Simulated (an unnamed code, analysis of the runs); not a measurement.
## From contact to tunnelling in a linear Ga chain

How fast does the current decay across a gap in a linear Ga chain?

Calculated with the unnamed code; DFT PBE, plane waves, PAW; relaxation of a chain's period, in the first sound run; inputs show where later runs differ.

This is a report of a sequence of runs, with most program output left out.

## (1) Starting point

The cell holds 1 atom: 1 Ga. Cell: a = 7.500 Å, b = 7.500 Å, c = 2.269 Å, α = 90.0°, β = 90.0°, γ = 90.0°. Vacuum lies along a and b. The structure's axis is c.

Coordinates:

```cif
data_structure
_symmetry_space_group_name_H-M 'P 1'
_symmetry_Int_Tables_number 1
_cell_length_a 7.5000
_cell_length_b 7.5000
_cell_length_c 2.2692
_cell_angle_alpha 90.000
_cell_angle_beta 90.000
_cell_angle_gamma 90.000
_cell_volume 127.64
loop_
_atom_site_label
_atom_site_type_symbol
_atom_site_fract_x
_atom_site_fract_y
_atom_site_fract_z
_atom_site_occupancy
Ga1 Ga 0.50000 0.50000 0.00000 1
```

## (2) Relaxation of atoms and period

Band widths follow the bond lengths, so the chain is relaxed first. The atoms and the third cell vector are free; the box across stays fixed as vacuum. Moments are seeded so that a magnetic state can form if it lies lower. A Fermi-Dirac smearing is set since the result may be a metal. The pressure printed is a third of the stress's trace over the whole box, vacuum included; only the stress along the axis is relaxed.

The input, input.yaml:

```yaml
crystal:
  lattice:
    - [7.5, 0.0, 0.0]
    - [0.0, 7.5, 0.0]
    - [0.0, 0.0, 2.2692]
  atoms:
    - { symbol: Ga, position: [0.5, 0.5, 0.0], spin: 0.5 }
magnetization:
  spin_polarized: true
kpoints:
  mp_grid: { grid: [1, 1, 36] }
scf:
  occupations: { method: fermi_dirac, width: 0.05 }
hamiltonian:
  xc: pbe
relax:
  cell: { fix: [a, b, alpha, beta, gamma] }
  max_steps: 60
```

Launch:

```
$ dft run input.yaml --threads 4 --pin off --max-ram 8192MiB --backend cpu --events-out ev --progress --plain --runs-dir out
```

Elapsed: 2.3 s, on 4 threads of Intel Xeon 6975P-C (Granite Rapids), shared host; peak memory 0.45 GiB.

Relaxation path:

```tsv
step	energy less that of the first step (eV)	largest force component (eV/Å)	pressure (GPa)	volume (Å³)
1	0.0000	0.0000	0.32	127.64
2	-0.0015	0.0000	0.22	128.22
3	-0.0019	0.0000	0.14	128.73
4*	-0.0020	0.0000	0.14	128.73
```

Relaxation steps marked * repeat the geometry before them on a plane-wave basis chosen anew for their cell, so energy and pressure can jump there.

```tsv
cell as run	before	after	change
c (Å)	2.269	2.289	+0.9 %
```

Final coordinates:

```cif
data_structure
_symmetry_space_group_name_H-M 'P 1'
_symmetry_Int_Tables_number 1
_cell_length_a 7.5000
_cell_length_b 7.5000
_cell_length_c 2.2885
_cell_angle_alpha 90.000
_cell_angle_beta 90.000
_cell_angle_gamma 90.000
_cell_volume 128.73
loop_
_atom_site_label
_atom_site_type_symbol
_atom_site_fract_x
_atom_site_fract_y
_atom_site_fract_z
_atom_site_occupancy
Ga1 Ga 0.50000 0.50000 0.00000 1
```

This step gave:

- energy at zero smearing: -3781.6660 eV
- cell length along the wire: 2.289 Å

The cell's length comes to 2.289 Å with no moment.

## (3) The wire at its relaxed period

This step: DFT PBE, plane waves, PAW; channels and complex bands of a perfect chain (unnamed code).

At the relaxed period the Bloch states of the perfect chain are found at each energy: those that move forward count the open channels, and those that decay describe how a disturbance dies away inside the wire itself. An energy step of 0.035 eV is under the 0.039 eV that the program asks for its thermal average at 300 K.

The input, input.yaml:

```yaml
crystal:
  lattice:
    - [7.5, 0.0, 0.0]
    - [0.0, 7.5, 0.0]
    - [0.0, 0.0, 2.2885040589]
  atoms:
    - { symbol: Ga, position: [0.5, 0.5, 0.0] }
kpoints:
  mp_grid: { grid: [1, 1, 35] }
scf:
  occupations: { method: fermi_dirac, width: 0.05 }
hamiltonian:
  xc: pbe
output:
  transmission:
    e_range: [-2, 2]
    de: 0.035
    kmesh: [1, 1]
    reduced_basis: true
    leads: [[0, 0]]
```

Wall time 4.1 s (4 threads); peak memory 0.48 GiB; 13 s of CPU time.

Numbers from this step:

```
energy at zero smearing                                  : -3781.6661 eV
channels at the energy nearest the Fermi level, one spin : 2
conductance of the lead as this run defines it           : 2.000 G₀
band gap                                                 : 0 eV
```

Open channels of the lead, one spin against energy, zero at the Fermi level:

energy (eV), open channels of the lead, one spin and a bar:
```
   -2.000       1.00 ##########
   -1.790       1.00 ##########
   -1.615       1.00 ##########
   -1.405       0.00 
   -1.195       0.00 
   -0.985       0.00 
   -0.810       0.00 
   -0.600       0.00 
   -0.390       2.00 ####################
   -0.215       2.00 ####################
   -0.005       2.00 ####################
    0.205       3.00 ##############################
    0.415       3.00 ##############################
    0.590       3.00 ##############################
    0.800       3.00 ##############################
    1.010       3.00 ##############################
    1.185       3.00 ##############################
    1.395       3.00 ##############################
    1.605       3.00 ##############################
    1.815       3.00 ##############################
```

The slowest values at each energy, most degenerate partners merged, listed up to 1.5 1/Å. The Im kz of the slowest decaying states by energy, zero at the Fermi level:

```tsv
energy (eV)	decay 1 (Å⁻¹)	decay 2 (Å⁻¹)	decay 3 (Å⁻¹)	decay 4 (Å⁻¹)
-2.000	0.584	1.15	1.30	1.43
-1.790	0.543	1.13	1.28	1.41
-1.615	0.505	1.11	1.26	1.40
-1.405	0.0361	0.456	1.08	1.24
-1.195	0.0605	0.401	1.05	1.22
-0.985	0.0720	0.336	1.03	1.20
-0.810	0.0766	0.269	1.00	1.18
-0.600	0.0774	0.154	0.974	1.15
-0.390	0.0733	0.944	1.13	1.29
-0.215	0.0658	0.919	1.11	1.27
-0.005	0.0497	0.888	1.08	1.25
0.205	0.855	1.06	1.23	1.24
0.415	0.822	1.03	1.21	1.21
0.590	0.792	1.01	1.19	1.19
0.800	0.756	0.978	1.17	1.17
1.010	0.718	0.949	1.14	1.15
1.185	0.684	0.924	1.12	1.13
1.395	0.641	0.894	1.10	1.11
1.605	0.596	0.862	1.07	1.08
1.815	0.546	0.829	1.05	1.06
```

By hand: the program gives 2.7555 × 10^14 S/m² over the cell's cross-section of 56.25 Å² = 5.625 × 10^-19 m², so one cell conducts 1.550 × 10^-4 S. Divided by G0 = 2e²/h = 7.748 × 10^-5 S this is 2.00 G0, a resistance of 6.45 kΩ.

At the computed energy nearest the Fermi level there are 2 channels a spin, and the thermal average gives 2.00 G₀.

## (4) The open system, stretch of the bond -0.2 Å, k-mesh 1×1×5

This step: DFT PBE, plane waves, PAW; transmission of a junction in a chain (unnamed code).

System of this step: linear Ga chain. The cell holds 13 atoms: 13 Ga. Cell: a = 7.500 Å, b = 7.500 Å, c = 29.551 Å, α = 90.0°, β = 90.0°, γ = 90.0°. Vacuum lies along a and b. The structure's axis is c.

The cell is now read as a scatterer between two semi-infinite leads, named by two sites one period apart. The scattering states in its self-consistent potential are matched to the leads' states at each energy. One point across is taken, as for a wire in vacuum.

The input, input.yaml:

```yaml
crystal:
  lattice:
    - [7.5, 0.0, 0.0]
    - [0.0, 7.5, 0.0]
    - [0.0, 0.0, 29.5505527658]
  atoms:
    - { symbol: Ga, position: [0.5, 0.5, 0.0] }
    - { symbol: Ga, position: [0.5, 0.5, 0.077443697] }
    - { symbol: Ga, position: [0.5, 0.5, 0.154887394] }
    - { symbol: Ga, position: [0.5, 0.5, 0.232331091] }
    - { symbol: Ga, position: [0.5, 0.5, 0.309774789] }
    - { symbol: Ga, position: [0.5, 0.5, 0.387218486] }
    - { symbol: Ga, position: [0.5, 0.5, 0.45789412] }
    - { symbol: Ga, position: [0.5, 0.5, 0.535337817] }
    - { symbol: Ga, position: [0.5, 0.5, 0.612781514] }
    - { symbol: Ga, position: [0.5, 0.5, 0.690225211] }
    - { symbol: Ga, position: [0.5, 0.5, 0.767668909] }
    - { symbol: Ga, position: [0.5, 0.5, 0.845112606] }
    - { symbol: Ga, position: [0.5, 0.5, 0.922556303] }
kpoints:
  mp_grid: { grid: [1, 1, 5] }
scf:
  occupations: { method: fermi_dirac, width: 0.05 }
hamiltonian:
  xc: pbe
output:
  transmission:
    e_range: [-2, 2]
    de: 0.035
    kmesh: [1, 1]
    reduced_basis: true
    leads: [[12, 0]]
  dos: { projected: true, e_range: [-4, 3] }
  write_potential: true
  write_density: true
  volumetric_format: npy
```

The job ended after 21 s (4 threads; peak memory 2.8 GiB; 75 s of CPU time).

This step gave:

```yaml
energy_at_zero_smearing: -49161.4024 eV
transmission_at_the_energy_nearest_the_fermi_level_one_spin: 1.966
step_of_the_lead_s_hamiltonian: 4.2 meV
conductance_of_the_lead_as_this_run_defines_it: 2.001 G₀
conductance_of_the_junction: 1.965 G₀
```

Transmission, one spin against energy, zero at the Fermi level:

```tsv
energy (eV)	transmission, one spin
-2.00	0.999
-1.90	1.000
-1.79	1.000
-1.69	0.997
-1.58	0.980
-1.48	0
-1.37	0
-1.23	0
-1.12	0
-1.02	0
-0.92	0
-0.81	0
-0.70	0
-0.60	0
-0.49	1.29
-0.39	1.80
-0.28	1.92
-0.18	1.96
-0.07	1.97
-0.01	1.97
0.07	1.96
0.17	1.95
0.28	2.50
0.38	2.68
0.48	2.75
0.59	2.79
0.69	2.81
0.80	2.83
0.91	2.84
1.01	2.85
1.11	2.86
1.22	2.87
1.36	2.88
1.47	2.88
1.57	2.89
1.68	2.89
1.78	2.90
1.89	2.90
1.99	2.90
```

The open channels of the lead, one spin by energy, zero at the Fermi level:

```tsv
energy (eV)	open channels of the lead, one spin
-2.000	1
-1.790	1
-1.615	1
-1.405	0
-1.195	0
-0.985	0
-0.810	0
-0.600	0
-0.390	2
-0.215	2
-0.005	2
0.205	3
0.415	3
0.590	3
0.800	3
1.010	3
1.185	3
1.395	3
1.605	3
1.815	3
```

Projected DOS an atom over height of the atomic layer and energy from the Fermi level. Layers: Ga Ga Ga Ga Ga Ga Ga Ga Ga Ga Ga Ga Ga (hydrogen named only where alone); broadened by a Gaussian of 0.15 eV, since few k-points sample the long cell.

Values in states/eV, 22 rows by 13 columns, each cell a mean:
```
0.58 0.83 0.59 0.82 0.61 0.61 0.82 0.59 0.83 0.58 0.80 0.56 0.80
0.68 0.65 0.64 0.73 0.59 0.59 0.73 0.64 0.65 0.68 0.56 0.70 0.56
0.87 0.76 0.73 0.84 0.65 0.65 0.84 0.73 0.76 0.87 0.66 0.93 0.66
0.98 0.80 0.93 0.86 0.73 0.73 0.86 0.93 0.80 0.98 0.96 0.87 0.96
1.06 0.87 1.09 0.97 0.83 0.83 0.97 1.09 0.87 1.06 1.10 0.88 1.10
0.88 1.06 1.10 0.83 0.88 0.88 0.83 1.10 1.06 0.88 0.96 1.08 0.96
1.30 1.40 1.32 1.06 1.12 1.12 1.06 1.32 1.40 1.30 1.24 1.25 1.24
1.70 1.63 1.59 1.59 1.83 1.83 1.59 1.59 1.63 1.70 1.74 1.76 1.74
0.75 0.75 0.81 0.91 1.08 1.08 0.91 0.81 0.75 0.75 0.78 0.79 0.78
0.06 0.06 0.07 0.08 0.09 0.09 0.08 0.07 0.06 0.06 0.05 0.05 0.05
0.01 0.01 0.01 0.01 0.01 0.01 0.01 0.01 0.01 0.01 0.01 0.01 0.01
0.13 0.13 0.13 0.14 0.13 0.13 0.14 0.13 0.13 0.13 0.13 0.13 0.13
0.26 0.26 0.25 0.27 0.24 0.24 0.27 0.25 0.26 0.26 0.26 0.25 0.26
0.21 0.21 0.21 0.21 0.19 0.19 0.21 0.21 0.21 0.21 0.21 0.21 0.21
0.18 0.18 0.18 0.19 0.17 0.17 0.19 0.18 0.18 0.18 0.17 0.17 0.17
0.18 0.18 0.18 0.19 0.17 0.17 0.19 0.18 0.18 0.18 0.17 0.17 0.17
0.18 0.19 0.19 0.19 0.16 0.16 0.19 0.19 0.19 0.18 0.17 0.17 0.17
0.13 0.13 0.13 0.14 0.12 0.12 0.14 0.13 0.13 0.13 0.13 0.13 0.13
0.18 0.18 0.18 0.19 0.18 0.18 0.19 0.18 0.18 0.18 0.19 0.19 0.19
0.18 0.18 0.19 0.20 0.18 0.18 0.20 0.19 0.18 0.18 0.19 0.20 0.19
0.16 0.17 0.18 0.18 0.16 0.16 0.18 0.18 0.17 0.16 0.17 0.18 0.17
0.18 0.17 0.16 0.17 0.16 0.16 0.17 0.16 0.17 0.18 0.17 0.16 0.17
```
Columns: height of the atomic layer (Å) from 2.29 to 29.6; rows upwards: energy from the Fermi level (eV) from -3.98 to 1.47.

By hand: the program gives 2.7070 × 10^14 S/m² over the cell's cross-section of 56.25 Å² = 5.625 × 10^-19 m², so one cell conducts 1.523 × 10^-4 S. Divided by G0 = 2e²/h = 7.748 × 10^-5 S this is 1.97 G0, a resistance of 6.57 kΩ.

The conductance is 1.97 G₀, with 2 channels a spin open in the lead. The lead's Hamiltonian steps by 4.2 meV, which the program lets pass, though it counts in the error estimate.

## (5) Transmission, stretch of the bond 0.3 Å, k-mesh 1×1×4

The bond is now opened by 0.3 Å, the other bonds kept.

The cell differs from the one that the last finished run ended in (c 29.551 → 30.051 Å).

input.yaml, the sections that differ from step 4:

```yaml
crystal:
  lattice:
    - [7.5, 0.0, 0.0]
    - [0.0, 7.5, 0.0]
    - [0.0, 0.0, 30.0505527658]
  atoms:
    - { symbol: Ga, position: [0.5, 0.5, 0.0] }
    - { symbol: Ga, position: [0.5, 0.5, 0.07615514] }
    - { symbol: Ga, position: [0.5, 0.5, 0.15231028] }
    - { symbol: Ga, position: [0.5, 0.5, 0.228465421] }
    - { symbol: Ga, position: [0.5, 0.5, 0.304620561] }
    - { symbol: Ga, position: [0.5, 0.5, 0.380775701] }
    - { symbol: Ga, position: [0.5, 0.5, 0.466914019] }
    - { symbol: Ga, position: [0.5, 0.5, 0.543069159] }
    - { symbol: Ga, position: [0.5, 0.5, 0.619224299] }
    - { symbol: Ga, position: [0.5, 0.5, 0.695379439] }
    - { symbol: Ga, position: [0.5, 0.5, 0.771534579] }
    - { symbol: Ga, position: [0.5, 0.5, 0.84768972] }
    - { symbol: Ga, position: [0.5, 0.5, 0.92384486] }
kpoints:
  mp_grid: { grid: [1, 1, 4] }
# scf, hamiltonian, output: as in step 4
```

It took 23 s on 4 threads; peak memory 2.9 GiB.

Numbers from this step:

```yaml
energy_at_zero_smearing: -49161.3837 eV
transmission_at_the_energy_nearest_the_fermi_level_one_spin: 1.914
step_of_the_lead_s_hamiltonian: 7 meV
conductance_of_the_lead_as_this_run_defines_it: 2.000 G₀
conductance_of_the_junction: 1.911 G₀
```

The transmission, one spin by energy, zero at the Fermi level:

```tsv
energy (eV)	transmission, one spin
-2.000	0.982
-1.790	0.991
-1.615	0.999
-1.405	0
-1.195	0
-0.985	0
-0.810	0
-0.600	0
-0.390	1.47
-0.215	1.86
-0.005	1.91
0.205	1.86
0.415	2.45
0.590	2.57
0.800	2.63
1.010	2.68
1.185	2.70
1.395	2.73
1.605	2.75
1.815	2.76
```

Projected DOS an atom over height of the atomic layer and energy from the Fermi level. Layers: Ga Ga Ga Ga Ga Ga Ga Ga Ga Ga Ga Ga Ga (hydrogen named only where alone); broadened by a Gaussian of 0.15 eV, since few k-points sample the long cell.

Values in states/eV, 22 rows by 13 columns, each cell a mean:
```
1.01 0.49 0.96 0.52 0.90 0.90 0.52 0.96 0.49 1.01 0.53 1.05 0.53
0.65 0.64 0.74 0.52 0.77 0.77 0.52 0.74 0.64 0.65 0.78 0.62 0.78
0.63 0.76 0.84 0.52 0.86 0.86 0.52 0.84 0.76 0.63 1.02 0.53 1.02
0.68 0.93 0.69 0.77 0.96 0.96 0.77 0.69 0.93 0.68 0.72 0.88 0.72
0.86 1.10 0.75 1.03 1.21 1.21 1.03 0.75 1.10 0.86 0.75 1.07 0.75
1.31 1.07 1.01 1.45 1.50 1.50 1.45 1.01 1.07 1.31 1.16 0.99 1.16
1.29 1.22 1.42 1.76 1.58 1.58 1.76 1.42 1.22 1.29 1.39 1.41 1.39
1.73 1.82 1.82 1.75 1.40 1.40 1.75 1.82 1.82 1.73 1.66 1.64 1.66
0.79 0.77 0.67 0.57 0.43 0.43 0.57 0.67 0.77 0.79 0.77 0.75 0.77
0.05 0.04 0.04 0.03 0.02 0.02 0.03 0.04 0.04 0.05 0.05 0.05 0.05
0.01 0.01 0.01 0.01 0.01 0.01 0.01 0.01 0.01 0.01 0.01 0.01 0.01
0.10 0.10 0.11 0.10 0.12 0.12 0.10 0.11 0.10 0.10 0.10 0.10 0.10
0.24 0.24 0.26 0.25 0.32 0.32 0.25 0.26 0.24 0.24 0.23 0.23 0.23
0.18 0.20 0.22 0.22 0.29 0.29 0.22 0.22 0.20 0.18 0.17 0.17 0.17
0.18 0.16 0.15 0.14 0.17 0.17 0.14 0.15 0.16 0.18 0.19 0.19 0.19
0.20 0.18 0.16 0.15 0.18 0.18 0.15 0.16 0.18 0.20 0.22 0.23 0.22
0.18 0.16 0.16 0.16 0.22 0.22 0.16 0.16 0.16 0.18 0.20 0.21 0.20
0.14 0.13 0.13 0.13 0.17 0.17 0.13 0.13 0.13 0.14 0.15 0.15 0.15
0.18 0.20 0.18 0.16 0.17 0.17 0.16 0.18 0.20 0.18 0.16 0.15 0.16
0.21 0.22 0.20 0.18 0.22 0.22 0.18 0.20 0.22 0.21 0.19 0.18 0.19
0.18 0.18 0.16 0.15 0.20 0.20 0.15 0.16 0.18 0.18 0.16 0.15 0.16
0.13 0.14 0.15 0.14 0.15 0.15 0.14 0.15 0.14 0.13 0.14 0.15 0.14
```
Columns: height of the atomic layer (Å) from 2.29 to 30.1 (not evenly spaced); rows upwards: energy from the Fermi level (eV) from -3.98 to 1.47.

The conductance is 1.91 G₀, with 2 channels a spin open in the lead. The conductance is 0.97 times that of the last run that gave one. The lead's Hamiltonian steps by 7.0 meV, which the program lets pass, though it counts in the error estimate.

## (6) Conductance and thermopower from T(E)

This step: Landauer integrals over the computed T(E), interpolated linearly between its energies (analysis of the runs above).

Conductance and thermopower are moments of T(E) over the thermal window; sliding the window along E stands for a gate that leaves T(E) rigid.

This step gave:

| Quantity | Value |
| --- | --- |
| conductance at 300 K, interpolated from T(E) | 1.911 G₀ |
| thermopower at 300 K | 0.4203 μV/K |
| Lorenz number over L0 | 0.9961 |

T(E) held rigid; rough near sharp steps of T(E). Table of conductance at 300 K by shift of the leads' level:

shift of the leads' level (eV), log10 conductance at 300 K (G₀) and a bar from the least value:
```
    -1.65        0.0 #######################
    -1.55        0.0 #######################
    -1.40       -1.5 
    -0.55       -1.1 #######
    -0.40        0.1 #########################
    -0.30        0.2 ###########################
    -0.15        0.3 ############################
    -0.05        0.3 ############################
     0.05        0.3 ############################
     0.20        0.3 ############################
     0.30        0.3 #############################
     0.45        0.4 #############################
     0.55        0.4 #############################
     0.70        0.4 ##############################
     0.80        0.4 ##############################
     0.90        0.4 ##############################
     1.05        0.4 ##############################
     1.15        0.4 ##############################
     1.30        0.4 ##############################
     1.40        0.4 ##############################
     1.55        0.4 ##############################
     1.65        0.4 ##############################
```

T(E) held rigid; rough near sharp steps of T(E). The thermopower at 300 K by shift of the leads' level:

```tsv
shift of the leads' level (eV)	thermopower at 300 K (μV/K)
-1.65	1.19
-1.55	31.2
-1.40	384
-0.55	-323
-0.40	-28.2
-0.30	-9.83
-0.15	-2.02
-0.05	-0.0626
0.05	0.655
0.20	-6.40
0.30	-9.30
0.45	-2.71
0.55	-1.53
0.70	-0.886
0.80	-0.684
0.90	-0.553
1.05	-0.428
1.15	-0.373
1.30	-0.316
1.40	-0.287
1.55	-0.250
1.65	-0.227
```

The two levels move by half the bias each and T(E) is held rigid. Current from the zero-bias T(E) against bias:

```tsv
bias (V)	current from the zero-bias T(E) (μA)
0.000	0
0.100	14.8
0.200	29.6
0.300	44.2
0.400	58.9
0.500	73.7
0.600	88.8
0.700	104
0.800	119
0.900	133
1.000	146
1.100	156
1.200	166
1.300	176
1.400	186
1.500	197
1.600	207
1.700	217
1.800	227
1.900	237
2.000	248
```

By hand, Mott's formula: S = −(π²k²T/3e) d ln T/dE, and π²k²T/3e = 7.33 μV/K × eV at 300 K. The computed T is 1.92 at -0.075 eV and 1.90 at +0.065 eV, so d ln T/dE ≈ -0.0626 per eV and S ≈ 0.459 μV/K, against 0.420 from the integrals.

The thermopower is 0.420 μV/K. The Lorenz ratio is 1.00, where the Wiedemann-Franz law gives 1. Moving the level by up to 0.1 eV either way gives -0.83 to 0.65 μV/K.

## (7) Transmission, stretch of the bond 0.7 Å, k-mesh 1×1×4

This step: DFT PBE, plane waves, PAW; transmission of a junction in a chain (unnamed code).

The bond is now opened by 0.7 Å, the other bonds kept.

The cell differs from the one that the last finished run ended in (c 30.051 → 30.451 Å).

input.yaml, the sections that differ from step 5:

```yaml
crystal:
  lattice:
    - [7.5, 0.0, 0.0]
    - [0.0, 7.5, 0.0]
    - [0.0, 0.0, 30.4505527658]
  atoms:
    - { symbol: Ga, position: [0.5, 0.5, 0.0] }
    - { symbol: Ga, position: [0.5, 0.5, 0.075154762] }
    - { symbol: Ga, position: [0.5, 0.5, 0.150309525] }
    - { symbol: Ga, position: [0.5, 0.5, 0.225464287] }
    - { symbol: Ga, position: [0.5, 0.5, 0.30061905] }
    - { symbol: Ga, position: [0.5, 0.5, 0.375773812] }
    - { symbol: Ga, position: [0.5, 0.5, 0.473916663] }
    - { symbol: Ga, position: [0.5, 0.5, 0.549071425] }
    - { symbol: Ga, position: [0.5, 0.5, 0.624226188] }
    - { symbol: Ga, position: [0.5, 0.5, 0.69938095] }
    - { symbol: Ga, position: [0.5, 0.5, 0.774535713] }
    - { symbol: Ga, position: [0.5, 0.5, 0.849690475] }
    - { symbol: Ga, position: [0.5, 0.5, 0.924845238] }
# kpoints, scf, hamiltonian, output: as in step 5
```

Wall time 23 s (4 threads); peak memory 2.9 GiB; 83 s of CPU time.

Transmission, one spin against energy, zero at the Fermi level:

```tsv
energy (eV)	transmission, one spin
-2.00	0.740
-1.90	0.748
-1.79	0.755
-1.69	0.759
-1.58	0.749
-1.48	0.669
-1.37	0
-1.23	0
-1.12	0
-1.02	0
-0.92	0
-0.81	0
-0.70	0
-0.60	0
-0.49	0
-0.39	0.236
-0.28	0.533
-0.18	1.10
-0.07	1.45
-0.01	1.48
0.07	1.43
0.17	1.29
0.28	1.18
0.38	1.28
0.48	1.37
0.59	1.45
0.69	1.52
0.80	1.59
0.91	1.64
1.01	1.69
1.11	1.73
1.22	1.77
1.36	1.83
1.47	1.86
1.57	1.90
1.68	1.93
1.78	1.97
1.89	2.00
1.99	2.02
```

The conductance is 1.46 G₀, with 2 channels a spin open in the lead. The conductance is 0.76 times that of the last run that gave one. The lead's Hamiltonian steps by 23.1 meV, which the program lets pass, though it counts in the error estimate.

(Part 1 of 2 ends here.)

[Logs are printed without paths, hosts, clocks, repeated set-up lines and the standing remarks that a program may print on its own settings, such as how far it seeks lower states.]

[Hosts, paths, dates, database ids (printed as entryN), source tags and the programs' standing remarks are cut or masked in the printed files.]
